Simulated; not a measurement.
# BiSb (model cell, started as NiAs type), mode at Γ of 76.9i cm⁻¹, pattern of space group no. 186: energy from the parent against largest atomic shift, fitted and tested on a withheld row

System: BiSb (model cell, started as NiAs type), mode at Γ of 76.9i cm⁻¹, pattern of space group no. 186, 2 Bi and 2 Sb in the cell. Cell as run: a = 4.349, b = 4.349, c = 7.722 Å, angles 90.0, 90.0, 120.0°, 4 atoms. From the study “BiSb (model cell, started as NiAs type): a soft mode frozen in”.

Method: DFT PBEsol, scalar-relativistic, plane waves, PAW. Settings shared by all rows: cutoff 420 eV, Methfessel-Paxton occupations, smearing width 0.15 eV. Each path keeps the symmetry of its pattern, so a lower phase may lie along a pattern not tried. Spin-orbit coupling is left out, which can matter for the heavy elements here. The starting cell was built on a prototype and not taken from a measurement, so the phase need not exist.

The table, with one value held back:

```
largest atomic shift (Å)  energy from the parent (meV/atom)
                       0                               0.00
                    0.04                              -1.71
                    0.08                              -6.23
                    0.14                                  ?
                    0.22                              -5.88
                    0.32                              54.01
```

Q: What energy from the parent should the row at largest atomic shift = 0.14 Å hold? Fit a suitable law to the other rows.

**Law.** Measured from the parent, where it is zero, the energy is expanded in even powers of the amplitude, as for a mode whose two signs are alike. In symbols, E = c2 u² + c4 u⁴ + c6 u⁶, with energy from the parent in meV/atom.

**Fit.** Least squares on 4 rows gives c2 = -1128.16, c4 = 24949.6 and c6 = -85758.3.

```csv
largest atomic shift (Å),computed,fit,computed − fit
0.04,-1.71,-1.742,0.032
0.08,-6.23,-6.221,-0.009
0.22,-5.88,-5.880,0.000
0.32,54.01,54.010,0.000
```

The quadratic term is negative, so the parent is unstable along this mode; the fit's minimum lies at u = 0.162 Å, 14 meV/atom down.

**Prediction.** At largest atomic shift = 0.14 Å the law predicts -13.173 meV/atom. The computed value is -12.65 meV/atom, 0.523 above the prediction (4.0 % of it). The row lies between fitted rows, so this is an interpolation.

Wall times in the study that this comes from, which may hold more runs than are used here (PBEsol, BiSb, 4 atoms, cutoff 420 eV), all on 4 threads of Arm Neoverse V2, shared host:

| run | k-mesh | q-mesh | runs | wall time |
| --- | --- | --- | --- | --- |
| SCF | 6×6×4 | – | 1 | 1.5 s |
| cell relaxation | 9×9×6 | – | 1 | 22 s |
| cell relaxation | 10×10×6 | – | 1 | 15 s |
| DFPT phonons | 10×10×6 | – | 1 | 1.8 min |
| DFPT phonons | 10×10×6 | 2×2×1 | 1 | 3.2 min |
| SCF | 10×10×6 | – | 6 | 3.8 to 6.1 s each |

[Logs are printed without paths, hosts, clocks, repeated set-up lines and the standing remarks that a program may print on its own settings, such as how far it seeks lower states.]

[Hosts, paths, dates, database ids (printed as entryN), source tags and the programs' standing remarks are cut or masked in the printed files.]
